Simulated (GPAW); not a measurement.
# Work function of honeycomb AsSb monolayer at several levels, part 2 of 2

Aim: the work function of both faces of honeycomb AsSb monolayer, and its spread over functionals and bases. Where a layer proves gapped, the work function hangs on where the smearing puts the Fermi level, and the band edges take its place.

GPAW 26.7.0; GPAW, PAW setups; layer in a repeated cell with vacuum, relaxation of atoms and in-plane cell (the session's first sound run).

So far, upper work function (eV): step 3 (the slab's potential, PBE, GPAW) 4.61; step 5 (self-consistent run: xc = "vdW-DF2", GPAW, PAW setups, GPAW) 5.00; step 6 (OptPBE vdW: xc = "optPBE-vdW", GPAW, PAW setups, GPAW) 4.81; step 7 (self-consistent run: xc = "revPBE") 4.50; step 8 (self-consistent run: xc = "LDA") 4.87.

### Step 9. Real-space grid: mode = "fd"

A real-space grid is a second complete basis, so it checks the plane-wave result.

Contents of run.py:

```python
import json
import numpy as np
from ase import Atoms
from gpaw import GPAW

slab = Atoms(
    ['Sb', 'As'],
    positions=[
        [1.92917, 1.11381, 9.00000],
        [-0.00000, 2.22761, 10.51210]],
    cell=[[3.85833, -0.0, 0.0], [-1.92917, 3.34142, 0.0], [0.0, 0.0, 19.5121]],
    pbc=[True, True, False])

slab.calc = GPAW(mode='fd', h=0.18, xc='PBE', kpts={'size': (9, 9, 1), 'gamma': True},
                 occupations={'name': 'fermi-dirac', 'width': 0.05}, nbands='160%',
                 convergence={'density': 1e-05}, maxiter=200,
                 poissonsolver={'dipolelayer': 'xy'},
                 symmetry={'tolerance': 1e-3}, txt='slab.txt')
result = {}
energy = slab.get_potential_energy()
fermi = slab.calc.get_fermi_level()
v = slab.calc.get_electrostatic_potential().mean((0, 1)) - fermi
n = slab.calc.get_pseudo_density().mean((0, 1))
L = slab.cell[2, 2]
z = np.arange(len(v)) * L / len(v)
low, high = slab.positions[:, 2].min(), slab.positions[:, 2].max()
below, above = np.interp([low - 6.8, high + 6.8], z, v)
slopes = [np.interp(x, z, np.gradient(v, z)) for x in (low - 6.8, high + 6.8)]
eps = np.array([[slab.calc.get_eigenvalues(k, s) for k in range(len(slab.calc.get_ibz_k_points()))]
                for s in range(slab.calc.get_number_of_spins())]) - fermi
top, bottom = eps[eps < 0].max(), eps[eps > 0].min()
dipole = slab.get_dipole_moment()[2]
print(f'energy {energy:.4f} eV, Fermi level {fermi:.4f} eV, dipole {dipole:.5f} e A')
print(f'potential 6.8 A off the faces, from the Fermi level: lower {below:.4f} eV, upper {above:.4f} eV')
print(f'slope of the potential there: lower {slopes[0]:.5f}, upper {slopes[1]:.5f} eV/A')
print(f'nearest levels on the mesh: {top:.4f} and {bottom:.4f} eV')
print('magnetic moment', round(slab.get_magnetic_moment(), 3))
result.update(energy=energy, fermi=fermi, dipole=dipole, below=below, above=above, slopes=slopes, edges=[top, bottom],
              z=z.tolist(), v=v.tolist(), n=n.tolist(), positions=slab.positions.tolist(),
              forces=slab.get_forces(apply_constraint=False).tolist(), moments=slab.get_magnetic_moments().tolist())
json.dump(result, open('result.json', 'w'))
```

Launch:

```sh
OMP_NUM_THREADS=1 OPENBLAS_NUM_THREADS=1 python run.py
```

Wall time 84 s (1 thread of Arm Neoverse N1, shared host); peak memory 0.4 GiB.

Numbers from this step:

```
dipole along the normal                    : -0.02410 e·Å
levels nearest the Fermi level on the mesh : -0.7171, 0.7727 eV from the Fermi level
upper work function                        : 4.609 eV
lower work function                        : 4.273 eV
upper ionisation energy                    : 5.327 eV
```

Electrostatic potential energy of an electron (without an applied field's), less the Fermi level, planar mean against z:

```tsv
z (Å)	electrostatic potential energy of an electron (without an applied field's), less the Fermi level, planar mean (eV)
0.0	4.44
0.5	4.27
1.0	4.27
1.5	4.27
2.0	4.27
2.5	4.27
3.0	4.27
3.5	4.27
4.0	4.27
4.5	4.27
5.0	4.27
5.5	4.27
6.0	4.25
6.5	4.20
7.0	4.00
7.5	3.27
8.0	0.682
8.5	-7.26
9.0	-16.3
9.5	-8.94
10.0	-6.73
10.5	-12.0
11.0	-3.96
11.5	2.23
12.0	4.01
12.5	4.45
13.0	4.57
13.5	4.60
14.0	4.61
14.5	4.61
15.0	4.61
15.5	4.61
16.0	4.61
16.5	4.61
17.0	4.61
17.5	4.61
18.0	4.61
18.5	4.61
19.0	4.61
```

The highest filled level lies 0.717 eV under the Fermi level, so the ionisation energy from the upper face is 4.609 + 0.717 = 5.327 eV, against 5.326 eV in the base run.

### Step 10. Atomic orbitals: mode = "lcao"

Atom-centred orbitals end a few angstrom from the surface, which tests how much the density's tail matters.

run.py: that of step 9 with these lines changed.

```diff
@@ -13,4 +13,4 @@
 
-slab.calc = GPAW(mode='fd', h=0.18, xc='PBE', kpts={'size': (9, 9, 1), 'gamma': True},
-                 occupations={'name': 'fermi-dirac', 'width': 0.05}, nbands='160%',
+slab.calc = GPAW(mode='lcao', basis='dzp', h=0.18, xc='PBE', kpts={'size': (9, 9, 1), 'gamma': True},
+                 occupations={'name': 'fermi-dirac', 'width': 0.05}, nbands='120%',
                  convergence={'density': 1e-05}, maxiter=200,
```

The job ended after 28 s (1 thread; peak memory 0.26 GiB).

This step gave:

- dipole along the normal: -0.03312 e·Å
- levels nearest the Fermi level on the mesh: -0.7806, 0.8349 eV from the Fermi level
- upper work function: 4.479 eV
- lower work function: 4.016 eV
- upper ionisation energy: 5.260 eV

The highest filled level lies 0.781 eV under the Fermi level, so the ionisation energy from the upper face is 4.479 + 0.781 = 5.260 eV, against 5.326 eV in the base run.

### Step 11. All levels side by side

Times are for 1 thread of Arm Neoverse N1, shared host. Results by setting:

```tsv
no.	run	upper ionisation energy (eV)	time	memory (GiB)
1	pw	5.326	26 s	0.19
2	RPBE	5.248	26 s	0.19
3	vdW DF2	5.654	42 s	0.34
4	optPBE vdW	5.536	40 s	0.34
5	revPBE	5.243	26 s	0.19
6	LDA	5.548	24 s	0.18
7	fd	5.327	84 s	0.4
8	lcao	5.260	28 s	0.26
```

### Step 12. Side by side

Results and costs are gathered.

This step: comparison of work functions, dipole and cost (GPAW 26.7.0).

Ladder, by row:

```tsv
step	code	work function, upper (eV)	work function, lower (eV)	dipole (e Å)	wall time (s)	peak memory (GiB)	threads
pw	GPAW	4.609	4.271	-0.02423	26.3	0.19	1
RPBE	GPAW	4.503	4.155	-0.02499	26.33	0.19	1
vdW-DF2	GPAW	4.998	4.607	-0.02805	41.76	0.34	1
optPBE-vdW	GPAW	4.815	4.436	-0.02713	39.69	0.34	1
revPBE	GPAW	4.502	4.159	-0.02464	26.34	0.19	1
LDA	GPAW	4.869	4.54	-0.02359	24.01	0.18	1
fd	GPAW	4.609	4.273	-0.0241	83.63	0.4	1
lcao	GPAW	4.479	4.016	-0.03312	27.64	0.26	1
```

### Step 13. What came out

| Property | Result |
| --- | --- |
| work function, upper and lower face (Fermi level placed in the gap by the smearing) | 4.609 and 4.271 eV |
| ionisation energy from the upper face (highest filled level on the mesh) | 5.33 eV |
| electron affinity from the upper face (lowest empty Kohn-Sham level on the mesh) | 3.84 eV |
| dipole along the normal | -0.0242 e Å |

In words: With plane waves and PBE the ionisation energy from the upper face is 5.33 eV and the Kohn-Sham electron affinity 3.84 eV. The two faces differ by 0.34 eV, the step that the slab's dipole makes (e p/(ε0 A) gives 0.34 eV), so the dipole layer is needed. The levels nearest the Fermi level on the mesh lie 1.49 eV apart, so the slab is gapped there: the smearing puts the Fermi level inside the gap, and from either face the ionisation energy is the work function plus 0.72 eV. Both are Kohn-Sham levels on the mesh, and semilocal gaps are too small, so the affinity tends to come out too large and the ionisation energy too small. Work functions of a gapped slab move with the place of the Fermi level in the gap; over the runs without a planted fault the highest filled level on the mesh lies 5.24 (revPBE) to 5.65 eV (vdW-DF2) under the upper vacuum level. With elements this heavy, spin-orbit coupling can move band edges by tenths of an eV. The relaxation of atoms and cell ran in a fully periodic cell without the dipole layer, so the atoms of this polar layer felt a small spurious field. The layer's cell and atoms come from the relaxation; spin-orbit coupling and temperature are left out.

[Logs are printed without paths, hosts, clocks, repeated set-up lines and the standing remarks that a program may print on its own settings, such as how far it seeks lower states.]

[Hosts, paths, dates, database ids (printed as entryN), source tags and the programs' standing remarks are cut or masked in the printed files.]
